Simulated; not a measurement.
## Surface bands of Ge(111)-(1x1)-Br, top site, H below

Aim: the slab bands of Ge(111)-(1x1)-Br, top site, H below, with their weight on the outer layers.

Main program and level: unnamed code; plane-wave DFT, LDA, built-in PAW, in the first sound run; inputs show where later runs differ.

## (1) The structure

The cell holds 12 atoms: 1 H, 10 Ge and 1 Br. Its edges and angles: a = 4.002 Å, b = 4.002 Å, c = 35.788 Å, α = 90.0°, β = 90.0°, γ = 120.0°. Vacuum lies along c.

## (2) Relaxing the slab

The structure is relaxed first, because levels and dipoles at a surface follow the positions of the outer atoms.

input.yaml reads:

```yaml
crystal:
  lattice:
    - [4.00222438, 0.0, 0.0]
    - [-2.00111219, 3.46602799, 0.0]
    - [0.0, 0.0, 35.7881607254]
  atoms:
    - { symbol: H, position: [0.0, 0.0, 0.2514798139] }
    - { symbol: Ge, position: [0.0, 0.0, 0.2933931162] }
    - { symbol: Ge, position: [0.66666667, 0.33333333, 0.3162205154] }
    - { symbol: Ge, position: [0.66666667, 0.33333333, 0.384702713] }
    - { symbol: Ge, position: [0.33333333, 0.66666667, 0.4075301122] }
    - { symbol: Ge, position: [0.33333333, 0.66666667, 0.4760123097] }
    - { symbol: Ge, position: [0.0, 0.0, 0.4988397089] }
    - { symbol: Ge, position: [0.0, 0.0, 0.5673219064] }
    - { symbol: Ge, position: [0.66666667, 0.33333333, 0.5901493056] }
    - { symbol: Ge, position: [0.66666667, 0.33333333, 0.6586315032] }
    - { symbol: Ge, position: [0.33333333, 0.66666667, 0.6814589024] }
    - { symbol: Br, position: [0.33333333, 0.66666667, 0.7485201861] }
kpoints:
  mp_grid: { grid: [12, 12, 1] }
hamiltonian:
  xc: lda
scf:
  occupations: { method: fermi_dirac, width: 0.1 }
  convergence: { dr2_threshold: 1.0e-08 }
efield:
  axis: 3
  dipole_correction: true
  ramp_position: 0.97
  ramp_width: 0.06
relax:
  f_tol: 0.01
  max_steps: 60
  constraints: [{ sites: [1, 2, 3, 4] }]
output:
  write_potential: true
  write_density: true
  volumetric_format: npy
```

The run is started by

```sh
$ dft run input.yaml --threads 4 --pin off --max-ram 12288MiB --backend cpu --events-out ev --progress --plain --runs-dir out
```

Numbers of over 12 decimals in the logs are rounded to 6 here.

The log of the run:

```text
Engine: dft, x86_64-unknown-linux-gnu
Pseudopotentials: kind: paw
Pseudopotential: H, paw, valence charge 1, recommended cutoff 420 eV (normal), H.paw
Pseudopotential: Ge, paw, valence charge 14, recommended cutoff 420 eV (normal), Ge.paw
Pseudopotential: Br, paw, valence charge 7, recommended cutoff 420 eV (normal), Br.paw
Functional definition: SPW92
  exchange = slater_x
  correlation = pw_c
Crystal: 12 atoms, lattice volume = 496.447 Å³
Basis set: ecut = 420 eV, 9791 PW (Γ)
Bands: 89, of which v1, the nominal top of the filled ones, is band 74 counted from 1 (73 counted from 0)
Symmetry: 6 space group operations
Space group: P3m1 (ITA 156), of the structure as read, at distance tolerance 7.9e-5 Å
k-points: 19 of 144 (time reversal used)
Non-local potential: H, projectors of the file, l = 0: 2, l = 1: 1
Non-local potential: Ge, projectors of the file, l = 0: 2, l = 1: 2, l = 2: 3, l = 3: 1
Non-local potential: Br, projectors of the file, l = 0: 2, l = 1: 2, l = 2: 2
PAW form: soft (Blöchl's): semilocal exchange-correlation on the pseudo side does not see the compensation charge
PAW frozen core: Ge, regenerated for the run's functional, and the local potential with it (the file was generated under x = pbe(κ = 0.804, μ = 0.219515), c = pbe(β = 0.066725))
PAW frozen core: Br, regenerated for the run's functional, and the local potential with it (the file was generated under x = pbe(κ = 0.804, μ = 0.219515), c = pbe(β = 0.066725))
PAW one-centre angular grid: H, 110 points (default); XC on 64 Gauss nodes
PAW one-centre angular grid: Ge, 590 points (default); XC on 64 Gauss nodes
PAW one-centre angular grid: Br, 110 points (default); XC on 64 Gauss nodes
Initial density: superposition of atomic densities (neutral atoms: chi_scale 0, normalization atom), corrected by the library's trained network
Initial wavefunctions: pseudopotential atomic-orbital guess
Functional: x = slater, c = lda
SCF iter   1: F=—  HF=-44866.761022 eV  |F-HF|=—  |Δ(HF+E_count)|=         —  Δρ=4.09e-3  dr2=7.66e-2  ethr=1.77e-3  p=-0.135 e·Å  D=-4.92e-2 V/Å  ΔV_dip=1.76 eV  dr2_dipole=1.00e-2  V_vac-E_F(+/−)=6.07/4.31 eV  ⟨swp⟩=6.7  Hψ=6522  notcnv=0  defer=4
efield: sawtooth ramp at fractional position 0.9700 (set: `efield.ramp_position`, or a place that a band, a saddle search or an elastic batch's reference lends), width 0.0600; the density the first Hamiltonian is built on has a dipole p = -0.135 e·Å; the dipole correction subtracts the counter field D = -4.92e-2 V/Å, which shifts the + side's vacuum level by +1.76 eV against the − side's; the planar-averaged density in the ramp window peaks in size at 2.6e-5 e/Å³
preconditioner: auto → LDOS  [metal: Δε(μ)=0.059 eV  Ē_g=21.757 eV  σ=0.100 eV  W_gap=0.15  n_scr=114 (ndim 8)  ℏωp=20.3 eV  f_vac=0.463  D(μ)=0.30/eV (n_scr^D=2)  β→1.0]
SCF iter   2: F=—  HF=-44866.766933 eV  |F-HF|=—  |Δ(HF+E_count)|=   5.91e-3  Δρ=2.14e-3  dr2=1.59e-1  ethr=5.18e-5  p=-0.102 e·Å  D=-3.72e-2 V/Å  ΔV_dip=1.33 eV  dr2_dipole=3.89e-2  V_vac-E_F(+/−)=5.45/4.12 eV  ⟨swp⟩=2.8  Hψ=4157  notcnv=0  defer=47
SCF iter   3: F=—  HF=-44866.751114 eV  |F-HF|=—  |Δ(HF+E_count)|=   1.58e-2  Δρ=1.29e-3  dr2=9.08e-2  ethr=5.18e-5  p=-0.146 e·Å  D=-5.31e-2 V/Å  ΔV_dip=1.90 eV  dr2_dipole=1.11e-2  V_vac-E_F(+/−)=5.94/4.04 eV  ⟨swp⟩=4.0  Hψ=3913  notcnv=0  defer=46
SCF iter   4: F=—  HF=-44866.737858 eV  |F-HF|=—  |Δ(HF+E_count)|=   1.33e-2  Δρ=3.54e-4  dr2=4.79e-3  ethr=5.18e-5  p=-0.128 e·Å  D=-4.66e-2 V/Å  ΔV_dip=1.67 eV  dr2_dipole=1.24e-3  V_vac-E_F(+/−)=5.82/4.15 eV  ⟨swp⟩=1.7  Hψ=2023  notcnv=0  defer=15
SCF iter   5: F=—  HF=-44866.737131 eV  |F-HF|=—  |Δ(HF+E_count)|=   7.27e-4  Δρ=1.33e-4  dr2=7.27e-4  ethr=3.24e-6  p=-0.127 e·Å  D=-4.64e-2 V/Å  ΔV_dip=1.66 eV  dr2_dipole=9.01e-5  V_vac-E_F(+/−)=5.79/4.13 eV  ⟨swp⟩=2.0  Hψ=1945  notcnv=0  defer=15
SCF iter   6: F=—  HF=-44866.737010 eV  |F-HF|=—  |Δ(HF+E_count)|=   1.21e-4  Δρ=4.82e-5  dr2=5.27e-5  ethr=4.91e-7  p=-0.125 e·Å  D=-4.54e-2 V/Å  ΔV_dip=1.63 eV  dr2_dipole=8.19e-6  V_vac-E_F(+/−)=5.78/4.15 eV  ⟨swp⟩=2.1  Hψ=2066  notcnv=0  defer=15
SCF iter   7: F=—  HF=-44866.736995 eV  |F-HF|=—  |Δ(HF+E_count)|=   1.47e-5  Δρ=2.07e-5  dr2=4.63e-6  ethr=3.56e-8  p=-0.125 e·Å  D=-4.57e-2 V/Å  ΔV_dip=1.64 eV  dr2_dipole=1.91e-7  V_vac-E_F(+/−)=5.78/4.14 eV  ⟨swp⟩=2.5  Hψ=2105  notcnv=0  defer=15
SCF iter   8: F=—  HF=-44866.737055 eV  |F-HF|=—  |Δ(HF+E_count)|=   6.00e-5  Δρ=9.01e-6  dr2=1.95e-6  ethr=3.13e-9  p=-0.126 e·Å  D=-4.58e-2 V/Å  ΔV_dip=1.64 eV  dr2_dipole=1.05e-7  V_vac-E_F(+/−)=5.78/4.14 eV  ⟨swp⟩=2.1  Hψ=2030  notcnv=0  defer=17
SCF iter   9: F=—  HF=-44866.737055 eV  |F-HF|=—  |Δ(HF+E_count)|=   1.81e-7  Δρ=2.85e-6  dr2=7.24e-8  ethr=1.32e-9  p=-0.125 e·Å  D=-4.57e-2 V/Å  ΔV_dip=1.64 eV  dr2_dipole=4.90e-9  V_vac-E_F(+/−)=5.78/4.14 eV  ⟨swp⟩=2.0  Hψ=1891  notcnv=0  defer=17
SCF iter  10: F=-44866.737055 eV  HF=-44866.737055 eV  |F-HF|=4.66e-9  |Δ(HF+E_count)|=   1.60e-8  Δρ=1.02e-6  dr2=6.21e-9  ethr=6.76e-12  p=-0.125 e·Å  D=-4.57e-2 V/Å  ΔV_dip=1.64 eV  dr2_dipole=6.24e-10  V_vac-E_F(+/−)=5.78/4.14 eV  ⟨swp⟩=7.9  Hψ=10986  notcnv=0
SCF 1 converged in 10 iterations: F = -44866.737055 eV  dr2 = 6.21e-9
  greatest PAW one-centre occupation: 0.998 electrons in one spin orbital (limit 2), on the Ge atom at site 10 (counted from 0), in its partial waves of l = 2
relax step   1: F+E_penalty+E_count = -44866.73705476 eV  Δ(F+E_penalty+E_count) = +0.000e0 eV  max|allowed force component| = 1.169e0 eV/Å  Δτ_max = 0.0000 Å  (10 SCF iters, accepted)
Initial density: handed on by an earlier stage of this run
Initial wavefunctions: those handed on with the density
iter 1 solved again at ethr=1.15e-4 eV; its pass at ethr=3.10e-3 eV (dr2=1.71e-1 eV) is discarded
SCF iter   1: F=—  HF=-44866.858636 eV  |F-HF|=—  |Δ(HF+E_count)|=         —  Δρ=4.24e-3  dr2=1.85e-1  ethr=1.15e-4  p=-0.125 e·Å  D=-4.57e-2 V/Å  ΔV_dip=1.64 eV  dr2_dipole=4.24e-2  V_vac-E_F(+/−)=5.78/4.14 eV  ⟨swp⟩=2.0  Hψ=5891  notcnv=0  defer=52
efield: sawtooth ramp at fractional position 0.9700 (set: `efield.ramp_position`, or a place that a band, a saddle search or an elastic batch's reference lends), width 0.0600; the density the first Hamiltonian is built on has a dipole p = -0.125 e·Å; the dipole correction subtracts the counter field D = -4.57e-2 V/Å, which shifts the + side's vacuum level by +1.64 eV against the − side's; the planar-averaged density in the ramp window peaks in size at 2.0e-5 e/Å³
[...]
SCF iter   8: F=—  HF=-44866.834274 eV  |F-HF|=—  |Δ(HF+E_count)|=   9.82e-8  Δρ=3.63e-6  dr2=7.83e-8  ethr=6.50e-10  p=-0.092 e·Å  D=-3.37e-2 V/Å  ΔV_dip=1.20 eV  dr2_dipole=3.33e-11  V_vac-E_F(+/−)=5.47/4.27 eV  ⟨swp⟩=2.0  Hψ=2032  notcnv=0  defer=53
SCF iter   9: F=-44866.834274 eV  HF=-44866.834274 eV  |F-HF|=3.83e-9  |Δ(HF+E_count)|=   7.12e-9  Δρ=1.46e-6  dr2=8.74e-9  ethr=6.76e-12  p=-0.092 e·Å  D=-3.37e-2 V/Å  ΔV_dip=1.20 eV  dr2_dipole=2.26e-10  V_vac-E_F(+/−)=5.47/4.27 eV  ⟨swp⟩=8.0  Hψ=11062  notcnv=0
SCF 3 converged in 9 iterations: F = -44866.834274 eV  dr2 = 8.74e-9
relax step   3: F+E_penalty+E_count = -44866.83427420 eV  Δ(F+E_penalty+E_count) = -9.579e-3 eV  max|allowed force component| = 4.328e-2 eV/Å  Δτ_max = 0.0584 Å  (9 SCF iters, accepted)
[...]
relax step   4: F+E_penalty+E_count = -44866.83471805 eV  Δ(F+E_penalty+E_count) = -4.438e-4 eV  max|allowed force component| = 1.301e-2 eV/Å  Δτ_max = 0.0188 Å  (9 SCF iters, accepted)
SCF iter   1: F=—  HF=-44866.834675 eV  |F-HF|=—  |Δ(HF+E_count)|=         —  Δρ=2.71e-5  dr2=3.90e-6  ethr=2.38e-8  p=-0.092 e·Å  D=-3.35e-2 V/Å  ΔV_dip=1.20 eV  dr2_dipole=1.30e-7  V_vac-E_F(+/−)=5.47/4.27 eV  ⟨swp⟩=2.3  Hψ=2964  notcnv=0  defer=53
efield: sawtooth ramp at fractional position 0.9700 (set: `efield.ramp_position`, or a place that a band, a saddle search or an elastic batch's reference lends), width 0.0600; the density the first Hamiltonian is built on has a dipole p = -0.092 e·Å; the dipole correction subtracts the counter field D = -3.35e-2 V/Å, which shifts the + side's vacuum level by +1.20 eV against the − side's; the planar-averaged density in the ramp window peaks in size at 1.0e-5 e/Å³
preconditioner: auto → LDOS  [metal: Δε(μ)=0.172 eV  Ē_g=21.834 eV  σ=0.100 eV  W_gap=0.37  n_scr=114 (ndim 8)  ℏωp=20.3 eV  f_vac=0.465  D(μ)=0.21/eV (n_scr^D=2)  β→1.0]
SCF iter   2: F=—  HF=-44866.834737 eV  |F-HF|=—  |Δ(HF+E_count)|=   6.25e-5  Δρ=1.51e-5  dr2=2.47e-5  ethr=2.64e-9  p=-0.092 e·Å  D=-3.35e-2 V/Å  ΔV_dip=1.20 eV  dr2_dipole=1.50e-6  V_vac-E_F(+/−)=5.47/4.28 eV  ⟨swp⟩=3.0  Hψ=2936  notcnv=0  defer=53  recentre
SCF iter   3: F=—  HF=-44866.834735 eV  |F-HF|=—  |Δ(HF+E_count)|=   2.35e-6  Δρ=7.06e-6  dr2=4.59e-6  ethr=2.64e-9  p=-0.092 e·Å  D=-3.35e-2 V/Å  ΔV_dip=1.20 eV  dr2_dipole=1.15e-7  V_vac-E_F(+/−)=5.47/4.27 eV  ⟨swp⟩=2.1  Hψ=2051  notcnv=0  defer=53
SCF iter   4: F=—  HF=-44866.834735 eV  |F-HF|=—  |Δ(HF+E_count)|=   3.88e-7  Δρ=3.46e-6  dr2=4.17e-7  ethr=2.64e-9  p=-0.092 e·Å  D=-3.35e-2 V/Å  ΔV_dip=1.20 eV  dr2_dipole=1.21e-9  V_vac-E_F(+/−)=5.47/4.27 eV  ⟨swp⟩=1.9  Hψ=1740  notcnv=0  defer=53
SCF iter   5: F=—  HF=-44866.834735 eV  |F-HF|=—  |Δ(HF+E_count)|=   5.45e-8  Δρ=9.83e-7  dr2=1.15e-8  ethr=2.82e-10  p=-0.092 e·Å  D=-3.35e-2 V/Å  ΔV_dip=1.20 eV  dr2_dipole=6.18e-10  V_vac-E_F(+/−)=5.47/4.27 eV  ⟨swp⟩=2.0  Hψ=1945  notcnv=0  defer=53
SCF iter   6: F=-44866.834735 eV  HF=-44866.834735 eV  |F-HF|=1.37e-9  |Δ(HF+E_count)|=   2.55e-9  Δρ=3.85e-7  dr2=1.21e-9  ethr=6.76e-12  p=-0.092 e·Å  D=-3.35e-2 V/Å  ΔV_dip=1.20 eV  dr2_dipole=5.22e-10  V_vac-E_F(+/−)=5.47/4.27 eV  ⟨swp⟩=9.0  Hψ=9932  notcnv=0
SCF 5 converged in 6 iterations: F = -44866.834735 eV  dr2 = 1.21e-9
relax step   5: F+E_penalty+E_count = -44866.83473465 eV  Δ(F+E_penalty+E_count) = -1.661e-5 eV  max|allowed force component| = 2.481e-3 eV/Å  Δτ_max = 0.0010 Å  (6 SCF iters, accepted)
NSCF: frozen V_eff on 19 k-points
the band table was solved once a step of the walk had ended and its energy, with any forces and stress, was formed, with the checks that follow a solve (7576 applications of the Hamiltonian). They found nothing against the state; the energy, forces and stress were not computed again (output.eigenvalues in the input reference)
WARN: The output density's exchange-correlation potential varies sharply where the density is thin. Do not read a vacuum level from v_tot or v_xc, or from such a field of the output density. On a cell that repeats whose density bears no net charge and no dipole along the vacuum's axis use v_es (v_loc + v_h of the components); under efield.dipole_correction with no amplitude use v_es + v_field, which holds any externa [...]
SCF converged after 6 iterations
Free energy (F): -44866.834735 eV
Harris-Foulkes:  -44866.834735 eV  (|F-HF|=1.37e-9)
Internal energy: -44866.826453 eV  (E = F + TS)
E sigma→0 (E₀):  -44866.830594 eV
Entropy (-TS):   -0.008282 eV (-0.690 meV/atom)
Fermi energy:    1.676369 eV
Dipole field:    D = -0.033555 V/Å  (p = -0.092060 e·Å, saw-weighted, corrected)
Work function:   Φ+ = 5.4731 eV   Φ− = 4.2722 eV
Levels:          The Fermi level and band energies are counted from a zero that moves with the ramp; work functions are not
--- Per-component energies (eV) ---
  E_band       = -2517.697573
  E_kinetic    = 1266.270538
  E_local      = -256933.568612  (includes V_loc(G=0)·N_el)
  E_nonlocal   = 4290.722948
  E_hartree    = 126405.727395
  E_xc         = -1021.484730
  E_vxc        = -766.932527  (∫ρ·V_xc dr)
  E_paw        = -21575.639859  (= ΣΔE_a)
  E_vpaw       = -3185.092460  (= ΣTr[D̂ρ^β])
  E_aug_tail   = 0.001928  (compensation charges beyond the density's cutoff)
  E_efield     = 0.001545  (sawtooth field / dipole correction)
  E_vefield    = -0.553802  (∫n·V_field dr)
  E_ewald      = 102681.852621
  E_core_change = 19.289774  (= ΣΔE_core)
  E_smearing   = -0.008282  (= −TS)
  E_closure    = -0.000000  (closes the sum)
  Σ components = -44866.834735   (vs F -44866.834735, Δ=0.00e0)
--- Forces (eV/Å), atoms counted from 1 ---
  atom   1  H      0.00000000    -0.00000000    -0.00001876
  atom   2  Ge     0.00000000     0.00000000     0.38711272
  atom   3  Ge     0.00000000    -0.00000000    -0.15217708
  atom   4  Ge     0.00000000     0.00000000    -0.09988453
  atom   5  Ge     0.00000000    -0.00000000    -0.13255411
  atom   6  Ge    -0.00000000     0.00000000    -0.00248108
  atom   7  Ge     0.00000000    -0.00000000     0.00207456
  atom   8  Ge     0.00000000     0.00000000    -0.00111933
  atom   9  Ge     0.00000000    -0.00000000     0.00210476
  atom  10  Ge     0.00000000     0.00000000    -0.00174427
  atom  11  Ge     0.00000000    -0.00000000    -0.00063646
  atom  12  Br     0.00000000     0.00000000     0.00057007
  max |Σ_I F_I| component: 1.25e-3 eV/Å
--- Band table (eV; the first three rows and the last of 19) ---
  k-point 0: bands = [... 70 lower, 1.2944, 1.2944, 1.5431, 1.5431, 1.6561, 1.8290, 1.8746, 2.1558, ... 11 higher]
  k-point 1: bands = [... 70 lower, 0.7578, 0.9633, 1.1728, 1.4271, 2.4255, 2.6263, 2.6945, 2.8853, ... 11 higher]
  k-point 2: bands = [... 70 lower, 0.4366, 0.6820, 0.8734, 1.1377, 2.7651, 3.1294, 3.2230, 3.3226, ... 11 higher]
  k-point 18: bands = [... 70 lower, -0.9892, -0.9558, -0.6339, -0.3831, 3.2317, 3.4964, 3.5096, 4.0913, ... 11 higher]
--- Relaxed structure (5 steps of the walk, 5 accepted, 0 SCFs on fresh bases) ---
  F+E_penalty+E_count = -44866.83473465 eV   max|allowed force component| = 2.481e-3 eV/Å
  atoms:
    - { symbol: H, position: [-1.1398448917280395e-18, -5.106715706751974e-19, 0.250143] }
    - { symbol: Ge, position: [0.0, 0.0, 0.2933931162] }
    - { symbol: Ge, position: [0.666667, 0.333333, 0.3162205154] }
    - { symbol: Ge, position: [0.666667, 0.333333, 0.384702713] }
    - { symbol: Ge, position: [0.333333, 0.666667, 0.4075301122] }
    - { symbol: Ge, position: [0.333333, 0.666667, 0.475484] }
    - { symbol: Ge, position: [-8.627404416558388e-19, -3.8652365740523815e-19, 0.497828] }
    - { symbol: Ge, position: [-1.2694415079997937e-18, -5.6873324912458e-19, 0.565834] }
    - { symbol: Ge, position: [0.666667, 0.333333, 0.588337] }
    - { symbol: Ge, position: [0.666667, 0.333333, 0.656453] }
    - { symbol: Ge, position: [0.333333, 0.666667, 0.677884] }
    - { symbol: Br, position: [0.333333, 0.666667, 0.742112] }
```

Run time: 67 s. Hardware: 4 threads of Intel Xeon Platinum 8488C (Sapphire Rapids), shared host; peak memory 1.5 GiB; 4.4 min of CPU time.

The steps of the relaxation:

| step | energy less that of the first step (eV) | largest force component (eV/Å) |
| --- | --- | --- |
| 1 | 0.0000 | 1.1686 |
| 2 | -0.0876 | 0.2755 |
| 3 | -0.0972 | 0.0433 |
| 4 | -0.0977 | 0.0130 |
| 5 | -0.0977 | 0.0025 |

The run keeps the 6 symmetry operations that it works with, so distortions that break them were not tested.

The atoms that moved most (Å):

| atom | dx | dy | dz | length |
| --- | --- | --- | --- | --- |
| Br12 | 0.000 | 0.000 | -0.229 | 0.229 |
| Ge11 | 0.000 | 0.000 | -0.128 | 0.128 |
| Ge10 | 0.000 | 0.000 | -0.078 | 0.078 |
| Ge9 | 0.000 | 0.000 | -0.065 | 0.065 |
| Ge8 | 0.000 | 0.000 | -0.053 | 0.053 |
| H1 | 0.000 | 0.000 | -0.048 | 0.048 |
| Ge7 | 0.000 | 0.000 | -0.036 | 0.036 |
| Ge6 | 0.000 | 0.000 | -0.019 | 0.019 |

This step gave:

| Property | Result |
| --- | --- |
| energy at zero smearing | -44866.8306 eV |
| dipole along the normal | -0.09206 e·Å |
| step between the vacuum levels | 1.201 eV |

The relaxation took 5 steps and lowered the energy by 0.098 eV; the largest force on the free atoms ends at 0.0025 eV/Å.

The gap is 0.11 eV.

[end of part 1 of 3]

[Logs are printed without paths, hosts, clocks, repeated set-up lines and the standing remarks that a program may print on its own settings, such as how far it seeks lower states.]

[Hosts, paths, dates, database ids (printed as entryN), source tags and the programs' standing remarks are cut or masked in the printed files.]

[Maps of the electrostatic potential energy from the program leave out the sawtooth potential of an applied field or a dipole correction, so their vacuum need not be flat; planar profiles and work functions include it.]
